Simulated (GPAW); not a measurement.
### STM contrast on 2H-TaS2 monolayer

The cell holds 3 atoms: 2 S and 1 Ta. Its edges and angles: a = 3.343 Å, b = 3.343 Å, c = 17.128 Å, α = 90.0°, β = 90.0°, γ = 120.0°. Vacuum lies along c.

```xyz
3
Lattice="3.3425 0.0000 0.0000 -1.6713 2.8947 0.0000 0.0000 0.0000 17.1284" Properties=species:S:1:pos:R:3
S     0.0000    1.9298    7.0000
Ta    0.0000    0.0000    8.5642
S     0.0000    1.9298   10.1284
```

```yaml
method: GPAW, PAW setups; slab in vacuum (and 1 further level or step)
program: GPAW 26.7.0
settings_of_one_run: mode pw, cutoff 400 eV, PBE, k mesh (9, 9), fermi-dirac smearing, smearing width 0.05 eV, nbands 160, dipole on, probe 4.8 Å, height 4 Å, vac 7 Å, STM (-1, 1) V
cost: 2 runs, 3.7 min in all on 1 thread of Arm Neoverse V1, shared host (the runs of this entry)
notes: The cell holds an odd number of electrons, so without spin polarisation it must come out metallic and without a moment, whatever its true state. The layer’s cell and atoms come from the relaxation; spin-orbit coupling and temperature are left out.
work_function_both_faces: 5.95 eV
dipole_along_the_normal: -1.1e-5 e Å, near the numerical noise
corrugation_at_minus_1_v: 0.232 Å
corrugation_at_1_v: 0.120 Å
```

The corrugation at constant current is largest at -1 V, where the tip height varies by 0.23 Å over the cell. Negative sample bias images filled states, positive bias empty ones. The images are of Tersoff-Hamann type: an s-wave tip, no tip-sample forces, heights closer than in a microscope.

[Logs are printed without paths, hosts, clocks, repeated set-up lines and the standing remarks that a program may print on its own settings, such as how far it seeks lower states.]

[Hosts, paths, dates, database ids (printed as entryN), source tags and the programs' standing remarks are cut or masked in the printed files.]
